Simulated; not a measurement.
```
! title: Simulated STM of Rh(332)
! method: plane-wave DFT, LDA, built-in PAW; Tersoff-Hamann images (and 1 further level or step)
! program: unnamed code
! settings of one run: cutoff 420 eV, 22×6×1 k-mesh, Fermi-Dirac occupations, smearing width 0.05 eV, surface Rh(332), biases (-0.2, -0.7, -1.5, 0.2, 0.7, 1.5) V, heights (3, 5) Å, PAW set soft 2
! cost: 4 runs, 49 min in all on 4 threads of Arm Neoverse V1, shared host (the runs of this entry)
! notes: The program’s warnings: xc potential rough in thin density. The in-plane cell was held at the value typed in, not relaxed. Spin-orbit coupling is left out, which matters for the bands of elements this heavy.
! work function: 5.35 eV
! filled states, sample bias -0.2 V, setpoint the mean density at 3 Å: corrugation 1.6 Å, highest over Rh
! filled states, sample bias -0.2 V, setpoint the mean density at 5 Å: corrugation 1.2 Å, highest over Rh
! filled states, sample bias -0.7 V, setpoint the mean density at 3 Å: corrugation 1.4 Å, highest over Rh
! filled states, sample bias -0.7 V, setpoint the mean density at 5 Å: corrugation 1.1 Å, highest over Rh
! filled states, sample bias -1.5 V, setpoint the mean density at 3 Å: corrugation 1.3 Å, highest over Rh
! filled states, sample bias -1.5 V, setpoint the mean density at 5 Å: corrugation 1.1 Å, highest over Rh
! empty states, sample bias +0.2 V, setpoint the mean density at 3 Å: corrugation 1.5 Å, highest over Rh
! empty states, sample bias +0.2 V, setpoint the mean density at 5 Å: corrugation 1.3 Å, highest over Rh
! empty states, sample bias +0.7 V, setpoint the mean density at 3 Å: corrugation 1.6 Å, highest over Rh
! empty states, sample bias +0.7 V, setpoint the mean density at 5 Å: corrugation 1.3 Å, highest over Rh
! empty states, sample bias +1.5 V, setpoint the mean density at 3 Å: corrugation 1.5 Å, highest over Rh
! empty states, sample bias +1.5 V, setpoint the mean density at 5 Å: corrugation 1.2 Å, highest over Rh
CELL_PARAMETERS angstrom
2.68701 0.00000 0.00000
0.00000 12.60317 0.00000
0.00000 0.00000 25.91179
ATOMIC_POSITIONS crystal
Rh 0.50000 0.54545 0.32804
Rh 0.00000 0.72727 0.34367
Rh 0.50000 0.90909 0.35930
Rh 0.00000 0.09091 0.37494
Rh 0.50000 0.27273 0.39057
Rh 0.00000 0.45455 0.40620
Rh 0.50000 0.63636 0.42183
Rh 0.00000 0.81846 0.43467
Rh 0.50000 0.99973 0.45013
Rh 0.00000 0.18210 0.46549
Rh 0.50000 0.36419 0.48158
Rh 0.00000 0.54604 0.49751
Rh 0.50000 0.72708 0.51188
Rh 0.00000 0.90865 0.52608
Rh 0.50000 0.09046 0.54113
Rh 0.00000 0.27040 0.55667
Rh 0.50000 0.45295 0.57236
Rh 0.00000 0.63925 0.59057
Rh 0.50000 0.82044 0.60230
Rh 0.00000 0.00063 0.61665
Rh 0.50000 0.18167 0.63206
Rh 0.00000 0.36033 0.64713
Rh 0.50000 0.53603 0.66065
```

[Logs are printed without paths, hosts, clocks, repeated set-up lines and the standing remarks that a program may print on its own settings, such as how far it seeks lower states.]

[Hosts, paths, dates, database ids (printed as entryN), source tags and the programs' standing remarks are cut or masked in the printed files.]
